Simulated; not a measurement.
**Band gap of InP (F-43m) from density functionals to GW**

Wanted: a ladder of band gaps for InP (F-43m), from density functionals to G0W0.

Calculated with an electronic-structure code; density functionals, hybrids and G0W0, plane waves, PAW.

In doubt: masses and optical values from hybrid runs of this build are listed as unsure (step 7), which bears on the screening that GW takes from such a start.

## (1) The starting structure

Symmetry: F-43m, No. 216, cubic system. The conventional cell has a = 5.869 Å, b = 5.869 Å, c = 5.869 Å, α = 90.00°, β = 90.00°, γ = 90.00°. Nearest to In lie 4 P at 2.54 Å. P has 4 In at 2.54 Å nearest. Farther neighbours are not listed.

The cell and positions come from the Crystallography Open Database and are kept as given unless a step says otherwise.

The logs state that the PAW files were generated under PBE.

## (2) PBE on the 8×8×8 mesh

Levels along a band path and on the mesh show where this functional puts the band edges.

This step: DFT, PBE, plane waves, PAW; PAW set soft_1.

Input file input.yaml:

```yaml
crystal:
  lattice:
    - [0.0, 2.93435, 2.93435]
    - [2.93435, 0.0, 2.93435]
    - [2.93435, 2.93435, 0.0]
  atoms:
    - { symbol: In, position: [0.0, 0.0, 0.0] }
    - { symbol: P, position: [0.25, 0.25, 0.25] }
kpoints:
  mp_grid: { grid: [8, 8, 8] }
  band_path:
    path:
      - [[0.0, 0.0, 0.0], [-0.5, -0.5, 0.0], [-0.375, -0.375, 0.25]]
      - [[-0.375, 0.0, 0.375], [0.0, 0.0, 0.0], [0.0, 0.0, 0.5], [-0.5, -0.25, 0.25], [-0.5, -0.5, 0.0]]
    npoints: 10
hamiltonian:
  xc: pbe
  pseudopotentials: { kind: paw, paw: { folder: soft_1 } }
scf:
  occupations: { method: fermi_dirac, width: 0.02 }
  n_extra_bands: 4
output:
  eigenvalues: true
  write_density: true
  write_potential: true
  elf: true
  volumetric_format: npy
```

The run is started by

```
dft run input.yaml --threads 3 --pin off --max-ram 92160MiB --backend cuda --events-out ev --progress --plain --runs-dir out --devices 1 --max-vram 13GiB
```

Numbers of over 12 decimals in the logs are rounded to 6 here.

The log of the run:

```text
scf.n_extra_bands = 4 over 9 filled bands (N_el = 18.0): the run solves 13 bands
GPUs: using 1 of 1 available (devices: 1).
Engine: dft, x86_64-unknown-linux-gnu
Pseudopotentials: kind: paw
Pseudopotential: In, paw, valence charge 13, recommended cutoff 420 eV (normal), soft_1/In.paw
Pseudopotential: P, paw, valence charge 5, recommended cutoff 420 eV (normal), soft_1/P.paw
Functional definition: PBE
  parameter kappa = 0.804
  parameter beta = 0.066725
  exchange = pbe_x(kappa = kappa, mu = beta*pi^2/3)
  correlation = pbe_c(beta = beta)
device memory: the entry about to start is reckoned to put 0.7 GiB on a device that reports 65.1 GiB free (of which the cap on the GPU budget leaves the run 13.0 GiB)
GPU FFT provider: cuFFT
GPU libraries: cuBLAS 13.8.2, cuFFT 12.4.0, cuSOLVER 12.3.4
Crystal: 2 atoms, lattice volume = 50.532 Å³
Basis set: ecut = 420 eV, 965 PW (Γ)
Bands: 13, of which v1, the nominal top of the filled ones, is band 9 counted from 1 (8 counted from 0)
Symmetry: 24 space group operations
Space group: F-43m (ITA 216), of the structure as read, at distance tolerance 3.7e-5 Å
k-points: 29 of 512 (time reversal used)
Non-local potential: In, projectors of the file, l = 0: 2, l = 1: 2, l = 2: 2, l = 3: 1
Non-local potential: P, projectors of the file, l = 0: 2, l = 1: 2, l = 2: 1
PAW form: soft (Blöchl's): semilocal exchange-correlation on the pseudo side does not see the compensation charge
PAW one-centre angular grid: In, 590 points (default); XC on 64 Gauss nodes
PAW one-centre angular grid: P, 110 points (default); XC on 64 Gauss nodes
Initial density: superposition of atomic densities (chi_scale 0.1, normalization cell, long waves kept (reshape's long-wave potential 0.00 eV rms))
Initial wavefunctions: pseudopotential atomic-orbital guess
GPU buffer pool allocated for 27000 grid points (all kernels)
GPU transforms: local potential and band sums: pruned to the plane-wave sphere, on 27×27×27
Functional: x = pbe(κ = 0.804, μ = 0.219515), c = pbe(β = 0.066725)
SCF iter   1: F=—  HF=-6354.278631 eV  |F-HF|=—  |Δ(HF+E_count)|=         —  Δρ=3.46e-2  dr2=8.74e-1  ethr=3.10e-3  ⟨swp⟩=7.2  Hψ=2740  notcnv=0
preconditioner: auto → none  [insulator: Δε(μ)=0.973 eV  Ē_g=14.482 eV  σ=0.020 eV  W_gap=1.00  n_scr=14 (ndim 8)  ℏωp=22.2 eV  f_vac=0.000  D(μ)=0.00/eV (n_scr^D=0)  ε∞_Penn≈3.3]
SCF iter   2: F=—  HF=-6354.061172 eV  |F-HF|=—  |Δ(HF+E_count)|=   2.17e-1  Δρ=1.58e-2  dr2=8.89e-2  ethr=3.10e-3  ⟨swp⟩=3.2  Hψ=917  notcnv=0
SCF iter   3: F=—  HF=-6354.052653 eV  |F-HF|=—  |Δ(HF+E_count)|=   8.52e-3  Δρ=6.40e-3  dr2=1.46e-2  ethr=4.94e-4  ⟨swp⟩=2.8  Hψ=664  notcnv=0
SCF iter   4: F=—  HF=-6354.053033 eV  |F-HF|=—  |Δ(HF+E_count)|=   3.80e-4  Δρ=1.05e-3  dr2=3.80e-4  ethr=8.09e-5  ⟨swp⟩=3.5  Hψ=770  notcnv=0
SCF iter   5: F=—  HF=-6354.052821 eV  |F-HF|=—  |Δ(HF+E_count)|=   2.12e-4  Δρ=2.43e-4  dr2=1.39e-5  ethr=2.11e-6  ⟨swp⟩=2.0  Hψ=664  notcnv=0
SCF iter   6: F=—  HF=-6354.052871 eV  |F-HF|=—  |Δ(HF+E_count)|=   5.06e-5  Δρ=3.46e-5  dr2=3.92e-7  ethr=7.71e-8  ⟨swp⟩=3.0  Hψ=642  notcnv=0
SCF iter   7: F=-6354.052871 eV  HF=-6354.052871 eV  |F-HF|=6.30e-9  |Δ(HF+E_count)|=   1.35e-7  Δρ=3.75e-6  dr2=4.60e-9  ethr=5.56e-10  ⟨swp⟩=5.2  Hψ=1677  notcnv=0
SCF 1 converged in 7 iterations: F = -6354.052871 eV  dr2 = 4.60e-9
[...]
device memory: the entry about to start is reckoned to put 0.8 GiB on a device that reports 58.4 GiB free (of which the cap on the GPU budget leaves the run 13.0 GiB)
NSCF: frozen V_eff on 62 k-points, pencils in batches of 32, up to order 60
SCF converged after 7 iterations
Free energy (F): -6354.052871 eV
Harris-Foulkes:  -6354.052871 eV  (|F-HF|=6.30e-9)
Internal energy: -6354.052871 eV  (E = F + TS)
E sigma→0 (E₀):  -6354.052871 eV
Fermi energy:    7.337387 eV
--- Per-component energies (eV) ---
  E_band       = -52.191001
  E_kinetic    = 287.740567
  E_local      = -1333.484618  (includes V_loc(G=0)·N_el)
  E_nonlocal   = 359.652999
  E_hartree    = 535.119735
  E_xc         = -215.482153
  E_vxc        = -150.000808  (∫ρ·V_xc dr)
  E_paw        = -4768.492889  (= ΣΔE_a)
  E_vpaw       = -286.337882  (= ΣTr[D̂ρ^β])
  E_aug_tail   = 0.000148  (compensation charges beyond the density's cutoff)
  E_ewald      = -1219.106662
  E_smearing   = -0.000000  (= −TS)
  E_closure    = -0.000000  (closes the sum)
  Σ components = -6354.052871   (vs F -6354.052871, Δ=0.00e0)
--- Band table (eV; the first three rows and the last of 29) ---
  k-point 0: bands = [... 5 lower, -4.5095, 6.9803, 6.9803, 6.9803, 7.6725, 11.0695, 11.0695, 11.0695]
  k-point 1: bands = [... 5 lower, -4.3320, 5.4422, 6.7956, 6.7956, 8.6206, 11.2196, 11.3450, 11.3450]
  k-point 2: bands = [... 5 lower, -3.8367, 3.5492, 6.4268, 6.4268, 8.7666, 11.7666, 11.7666, 12.2889]
  k-point 28: bands = [... 5 lower, -2.0714, 1.3995, 4.0456, 4.0881, 11.2704, 11.3442, 12.5400, 13.1851]
```

It took 8.5 s on 1 × NVIDIA H100 80GB HBM3 (shared by 6 runs) with 3 threads of AMD EPYC 7R13 (Zen 3), shared host; peak memory 0.89 GiB.

Numbers from this step:

```yaml
filled_bands: 9
gap: 0.6922 eV
valence_top_at: Γ
conduction_bottom_at: Γ
least_direct_gap: 0.6922 eV
```

Over mesh and path the gap is 0.692 eV, direct, at k = Γ.

## (3) PBE+SOC on the 8×8×8 mesh

This run has two-component orbitals with spin-orbit coupling.

This step: DFT, PBE with spin-orbit coupling, plane waves, PAW; PAW set soft_1.

Input file input.yaml:

```yaml
crystal:
  lattice:
    - [0.0, 2.93435, 2.93435]
    - [2.93435, 0.0, 2.93435]
    - [2.93435, 2.93435, 0.0]
  atoms:
    - { symbol: In, position: [0.0, 0.0, 0.0] }
    - { symbol: P, position: [0.25, 0.25, 0.25] }
kpoints:
  mp_grid: { grid: [8, 8, 8] }
  band_path:
    path:
      - [0.0, 0.0, 0.0]
      - [-0.5, -0.5, 0.0]
      - [-0.375, -0.375, 0.25]
      - [-0.375, 0.0, 0.375]
      - [0.0, 0.0, 0.5]
      - [-0.5, -0.25, 0.25]
    npoints: 1
hamiltonian:
  xc: pbe
  pseudopotentials: { kind: paw_fr, paw: { folder: soft_1 } }
scf:
  occupations: { method: fermi_dirac, width: 0.02 }
  n_extra_bands: 8
magnetization:
  noncollinear: true
  spin_orbit: true
output:
  eigenvalues: true
```

The log of the run:

```text
[...]
GPUs: using 1 of 1 available (devices: 1).
[...]
non-collinear run that drives no moment, with spin-orbit: no starting moment large enough to seed its density (crystal.atoms[].spin), no starting occupations that ask for one, no magnetisation constraint and no magnetic field, so the semilocal B_xc is pinned to zero
[...]
GPU FFT provider: cuFFT
GPU libraries: cuBLAS 13.8.2, cuFFT 12.4.0, cuSOLVER 12.3.4
Crystal: 2 atoms, lattice volume = 50.532 Å³
Basis set: ecut = 420 eV, 965 PW (Γ)
Bands: 26, of which v1, the nominal top of the filled ones, is band 18 counted from 1 (17 counted from 0)
Symmetry: 24 space group operations + 24 with time reversal
[...]
k-points: 29 of 512 (time reversal used)
Projection manifold: j_resolved (fully-relativistic pseudo-atomic orbitals)
[...]
GPU buffer pool allocated for 27000 grid points (all kernels)
[...]
SCF 1 converged in 7 iterations: F = -6355.977053 eV  dr2 = 5.33e-9
[...]
NSCF: frozen V_eff on 6 k-points
SCF converged after 7 iterations
Magnetization: |M| = 0.0000 μB,  M = (+0.0000, +0.0000, +0.0000) μB
Absolute magnetization: 0.0000 μB (∫|m|)
  site 0: m = (+0.0000, +0.0000, +0.0000) μB, |m| = 0.0000 μB  (R = 1.05 Å)
  site 1: m = (+0.0000, +0.0000, +0.0000) μB, |m| = 0.0000 μB  (R = 1.05 Å)
Free energy (F): -6355.977053 eV
[...]
Internal energy: -6355.977053 eV  (E = F + TS)
E sigma→0 (E₀):  -6355.977053 eV
Fermi energy:    7.348250 eV
[...]
--- Band table (eV; the first three rows and the last of 29) ---
  k-point 0: bands = [... 14 lower, 7.0091, 7.0091, 7.0091, 7.0091, 7.6734, 7.6734, 10.7576, 10.7576, ... 4 higher]
  k-point 1: bands = [... 14 lower, 6.7526, 6.7526, 6.8244, 6.8354, 8.6179, 8.6179, 11.0344, 11.0344, ... 4 higher]
  k-point 2: bands = [... 14 lower, 6.3734, 6.3734, 6.4629, 6.4768, 8.7631, 8.7631, 11.6190, 11.6190, ... 4 higher]
  k-point 28: bands = [... 14 lower, 3.9588, 4.0431, 4.0964, 4.1492, 11.2676, 11.2711, 11.3304, 11.3582, ... 4 higher]
```

Run time: 7 s. Hardware: 1 × NVIDIA H100 80GB HBM3 (shared by 6 runs) with 3 threads; peak memory 0.89 GiB; 13 s of CPU time.

This step gave:

- gap: 0.6643 eV
- valence top at: Γ
- conduction bottom at: Γ
- least direct gap: 0.6643 eV

Over mesh and listed points the gap is 0.664 eV, direct, at k = Γ. PBE+SOC against PBE: 0.664 − 0.692 = −0.028 eV, with the same mesh, set of files (read in its fully relativistic form for the spin-orbit run) and cutoff, and both edges at the same k points. The spin-orbit run sees mesh and listed points alone, so its gap is an upper bound: the coupling can move an edge off these points, the more so as this crystal has no centre of inversion, and the change over the zone, its sign included where it is small, is not known.

## (4) HSE06 on the 4×4×4 mesh

HSE06 mixes in a quarter of exact exchange at short range.

This step: DFT, HSE06, plane waves, PAW; PAW set soft_1.

input.yaml, the sections that differ from step 3:

```yaml
kpoints:
  mp_grid: { grid: [4, 4, 4] }
  band_path:
    path:
      - [0.0, 0.0, 0.0]
      - [-0.5, -0.5, 0.0]
      - [-0.375, -0.375, 0.25]
      - [-0.375, 0.0, 0.375]
      - [0.0, 0.0, 0.5]
      - [-0.5, -0.25, 0.25]
    npoints: 1
hamiltonian:
  xc: hse06
  pseudopotentials: { kind: paw, paw: { folder: soft_1 } }
scf:
  occupations: { method: fixed }
  n_extra_bands: 4
# crystal, output: as in step 3
# magnetization: removed
```

The log of the run:

```text
[...]
GPUs: using 1 of 1 available (devices: 1).
[...]
davidson cushion auto → on  (no smearing: the cushion is to keep the highest requested band from converging to the state above it; pin scf.eigensolver.cushion to override)
[...]
GPU FFT provider: cuFFT
GPU libraries: cuBLAS 13.8.2, cuFFT 12.4.0, cuSOLVER 12.3.4
Crystal: 2 atoms, lattice volume = 50.532 Å³
Basis set: ecut = 420 eV, 965 PW (Γ)
[...]
Internal energy: -6358.484187 eV  (E = F + TS)
E sigma→0 (E₀):  -6358.484187 eV
Fermi energy:    6.580454 eV
[...]
--- Band table (eV; the first three rows and the last of 8) ---
  k-point 0: bands = [... 5 lower, -6.1100, 6.5805, 6.5805, 6.5805, 8.0893, 11.4944, 11.4944, 11.4944]
  k-point 1: bands = [... 5 lower, -5.3796, 2.9130, 5.9818, 5.9818, 9.1673, 12.2399, 12.2399, 12.8172]
  k-point 2: bands = [... 5 lower, -4.2493, 0.3627, 5.5262, 5.5262, 8.8461, 12.2291, 12.2291, 14.6105]
  k-point 7: bands = [... 5 lower, -3.4585, 0.5422, 3.3796, 3.4543, 11.6228, 11.9697, 13.0710, 13.6134]
[key lines of the parts left out:]
Free energy (F): -6358.484187 eV
```

Wall time 14 s (1 × NVIDIA H100 80GB HBM3 (shared by 6 runs) with 3 threads); peak memory 1 GiB; 9.6 s of CPU time.

This step gave:

* gap: 1.509 eV
* valence top at: Γ
* conduction bottom at: Γ
* least direct gap: 1.509 eV
* exact-exchange fraction: 0.25

Over mesh and listed points the gap is 1.509 eV, direct, at k = Γ. HSE06 against PBE: 1.509 − 0.692 = +0.817 eV. The runs also differ in mesh (8×8×8 and 4×4×4), so how much of this comes from the functional alone is not known.

## (5) HSE06+SOC on the 4×4×4 mesh

This step: DFT, HSE06 with spin-orbit coupling, plane waves, PAW; PAW set soft_1.

input.yaml, the sections that differ from step 4:

```yaml
hamiltonian:
  xc: hse06
  pseudopotentials: { kind: paw_fr, paw: { folder: soft_1 } }
scf:
  occupations: { method: fermi_dirac, width: 0.02 }
  n_extra_bands: 8
magnetization:
  noncollinear: true
  spin_orbit: true
# crystal, kpoints, output: as in step 4
```

The log of the run:

```text
[...]
GPUs: using 1 of 1 available (devices: 1).
[...]
GPU FFT provider: cuFFT
GPU libraries: cuBLAS 13.8.2, cuFFT 12.4.0, cuSOLVER 12.3.4
Crystal: 2 atoms, lattice volume = 50.532 Å³
Basis set: ecut = 420 eV, 965 PW (Γ)
Bands: 26, of which v1, the nominal top of the filled ones, is band 18 counted from 1 (17 counted from 0)
Symmetry: 24 space group operations + 24 with time reversal
[...]
--- Band table (eV; the first three rows and the last of 8) ---
  k-point 0: bands = [... 14 lower, 6.6161, 6.6161, 6.6161, 6.6161, 8.0896, 8.0896, 11.1809, 11.1809, ... 4 higher]
  k-point 1: bands = [... 14 lower, 5.9231, 5.9231, 6.0247, 6.0389, 9.1636, 9.1636, 12.0962, 12.0962, ... 4 higher]
  k-point 2: bands = [... 14 lower, 5.4579, 5.4579, 5.5843, 5.5843, 8.8453, 8.8453, 12.1439, 12.1439, ... 4 higher]
  k-point 7: bands = [... 14 lower, 3.3009, 3.3796, 3.4467, 3.5224, 11.6204, 11.6253, 11.9570, 11.9832, ... 4 higher]
[key lines of the parts left out:]
Magnetization: |M| = 0.0000 μB,  M = (+0.0000, +0.0000, +0.0000) μB
Free energy (F): -6356.514739 eV
Fermi energy:    7.359794 eV
```

Elapsed: 15 s, on 1 × NVIDIA H100 80GB HBM3 (shared by 6 runs) with 3 threads; peak memory 1.3 GiB; 23 s of CPU time.

Numbers from this step:

```yaml
gap: 1.474 eV
valence_top_at: Γ
conduction_bottom_at: Γ
least_direct_gap: 1.474 eV
exact_exchange_fraction: 0.25
```

Over mesh and listed points the gap is 1.474 eV, direct, at k = Γ. HSE06+SOC against HSE06: 1.474 − 1.509 = −0.035 eV, with the same mesh, set of files (read in its fully relativistic form for the spin-orbit run) and cutoff, and both edges at the same k points. The spin-orbit run sees mesh and listed points alone, so its gap is an upper bound: the coupling can move an edge off these points, the more so as this crystal has no centre of inversion, and the change over the zone, its sign included where it is small, is not known.

## (6) G0W0@PBE, 8×8×8 mesh, 849 empty bands, screening to 380 eV, hard PAW files

G0W0 replaces the xc potential by a self-energy built once from the orbitals of the start. Levels are corrected in the window of bands that the input names, at points of the mesh.

This step: G0W0 on PBE, plane waves, PAW.

Input file input.yaml:

```yaml
crystal:
  lattice:
    - [0.0, 2.93435, 2.93435]
    - [2.93435, 0.0, 2.93435]
    - [2.93435, 2.93435, 0.0]
  atoms:
    - { symbol: In, position: [0.0, 0.0, 0.0] }
    - { symbol: P, position: [0.25, 0.25, 0.25] }
kpoints:
  mp_grid: { grid: [8, 8, 8] }
hamiltonian:
  xc: pbe
  pseudopotentials: { kind: paw, source: dft }
scf:
  occupations: { method: fixed }
gw:
  n_empty_bands: 849
  ecut_chi: 380
  qp_bands: [v2, c2]
  qp_kpoints: band_edges
  screening: { model: contour_deformation }
```

The log of the run:

```text
GPUs: using 1 of 1 available (devices: 1).
[...]
GPU FFT provider: cuFFT
GPU libraries: cuBLAS 13.8.2, cuFFT 12.4.0, cuSOLVER 12.3.4
Crystal: 2 atoms, lattice volume = 50.532 Å³
Basis set: ecut = 710 eV, 2109 PW (Γ)
Bands: 17, of which v1, the nominal top of the filled ones, is band 13 counted from 1 (12 counted from 0)
Symmetry: 24 space group operations
[...]
k-points: 29 of 512 (time reversal used)
[...]
27    15     11.0535    -8.1371    -4.3347   -12.4621  0.7538    11.0439    11.0439  root
    28    12      5.0181   -15.3199     2.2094   -12.3682  0.7043     4.2914     4.2758  root ?
    28    13      5.0609   -14.6379     2.0647   -11.8416  0.7086     4.3406     4.3293  root ?
    28    14     12.2432    -6.9487    -4.3884   -11.2294  0.7439    12.1361    12.1356  root
    28    15     12.3175    -9.0174    -5.0944   -14.2075  0.7191    12.4136    12.4132  root
[key lines of the parts left out:]
SCF converged after 7 iterations
Free energy (F): -9723.362791 eV
Fermi energy:    7.951817 eV
```

Run time: 7.8 min. Hardware: 1 × NVIDIA H100 80GB HBM3 (shared by 6 runs) with 3 threads; peak memory 6.8 GiB; 14 min of CPU time.

This step gave:

- bands summed: 862
- RPA ε∞ on this mesh (eigenvalues): 14.25, 14.25, 14.25
- plane waves in the screening matrix: 869
- G0W0 gap over the corrected points: 1.193 eV
- k of the valence top: 0, 0, 0
- k of the conduction bottom: 0, 0, 0
- starting gap on the mesh: 0.6931 eV
- Z at the valence top: 0.7431
- Z at the conduction bottom: 0.7675
- least direct G0W0 gap over the corrected points: 1.193 eV

Over 14 of 29 irreducible mesh points the G0W0 gap is 1.193 eV, direct, at k = Γ. The PBE gap of this run on the mesh is 0.693 eV. The two states that bound the G0W0 gap lie that far apart at the start, so the correction of the gap is 1.193 − 0.693 = +0.500 eV. The program marks 23 of the 56 corrected levels as in doubt (Σc rises), among them the valence top.

## (7) G0W0@HSE06, 8×8×8 mesh, 453 empty bands, screening to 250 eV, hard PAW files

This step: G0W0 on HSE06, plane waves, PAW.

input.yaml: that of step 6 with these lines changed.

```diff
@@ -11,3 +11,3 @@
 hamiltonian:
-  xc: pbe
+  xc: hse06
   pseudopotentials: { kind: paw, source: dft }
@@ -16,4 +16,4 @@
 gw:
-  n_empty_bands: 849
-  ecut_chi: 380
+  n_empty_bands: 453
+  ecut_chi: 250
   qp_bands: [v2, c2]
```

The log of the run:

```text
GPUs: using 1 of 1 available (devices: 1).
[...]
GPU FFT provider: cuFFT
GPU libraries: cuBLAS 13.8.2, cuFFT 12.4.0, cuSOLVER 12.3.4
Crystal: 2 atoms, lattice volume = 50.532 Å³
Basis set: ecut = 710 eV, 2109 PW (Γ)
Bands: 17, of which v1, the nominal top of the filled ones, is band 13 counted from 1 (12 counted from 0)
Symmetry: 24 space group operations
[...]
k-points: 29 of 512 (time reversal used)
[...]
1    14      9.9244    -9.7263    -3.7107   -13.2471  0.7962     9.7349     9.7345  root
     1    15     12.5982    -7.2542    -4.2264   -11.3004  0.7870    12.4185    12.4180  root
[...]
28    12      4.3237   -15.3213     1.9958   -13.0197  0.7486     4.0156     4.0178  root
    28    13      4.4031   -14.7140     1.8644   -12.5286  0.7525     4.0798     4.0821  root
    28    14     12.5754    -6.6751    -4.1412   -10.5875  0.7838    12.3475    12.3466  root
    28    15     12.9218    -8.7745    -4.7961   -13.4167  0.7621    12.7683    12.7678  root
[key lines of the parts left out:]
Free energy (F): -9727.854175 eV
Fermi energy:    7.538646 eV
```

It took 4.7 min on 1 × NVIDIA H100 80GB HBM3 (shared by 6 runs) with 3 threads; peak memory 7.4 GiB; 8.5 min of CPU time.

Numbers from this step:

- bands summed: 466
- RPA ε∞ on this mesh (eigenvalues): 8.119, 8.119, 8.119
- plane waves in the screening matrix: 459
- G0W0 gap over the corrected points: 1.613 eV
- k of the valence top: 0, 0, 0
- k of the conduction bottom: 0, 0, 0
- starting gap on the mesh: 1.465 eV
- Z at the valence top: 0.7805
- Z at the conduction bottom: 0.8019
- least direct G0W0 gap over the corrected points: 1.613 eV

Over 14 of 29 irreducible mesh points the G0W0 gap is 1.613 eV, direct, at k = Γ. The HSE06 gap of this run on the mesh is 1.465 eV. The two states that bound the G0W0 gap lie that far apart at the start, so the correction of the gap is 1.613 − 1.465 = +0.148 eV. G0W0@HSE06 against G0W0@PBE with 466 bands (a further run, in the table below): 1.613 − 1.196 = +0.417 eV, with the same mesh, files and cutoffs, and both edges at the same k points. The program doubts an edge level of G0W0@PBE with 466 bands (8×8×8, hard PAW).

(Continued in part 2 of 2.)

[Paths, hosts, dates, memory and timing lines, banners, echoed tables and standing remarks are left out of the program output.]

[Logs are printed without paths, hosts, clocks, repeated set-up lines and the standing remarks that a program may print on its own settings, such as how far it seeks lower states.]

[Runs of the session that timed out or met a known fault of the program may be left out.]

[Cells called generated may have been cut or substituted from an entry of the Crystallography Open Database or the Materials Project.]

[Hosts, paths, dates, database ids (printed as entryN), source tags and the programs' standing remarks are cut or masked in the printed files.]

[Where an RPA ε∞ is given, it is that of the G0W0 mesh and is not shown converged in it. Names of k-points follow the symmetry that the program found, which can be lower than the space group named. Band edges on a path are those of the sampled points; other points can move an edge, and change direct to indirect where valleys lie close.]

[Hybrid gaps are those of their k-mesh and are not shown converged in it.]
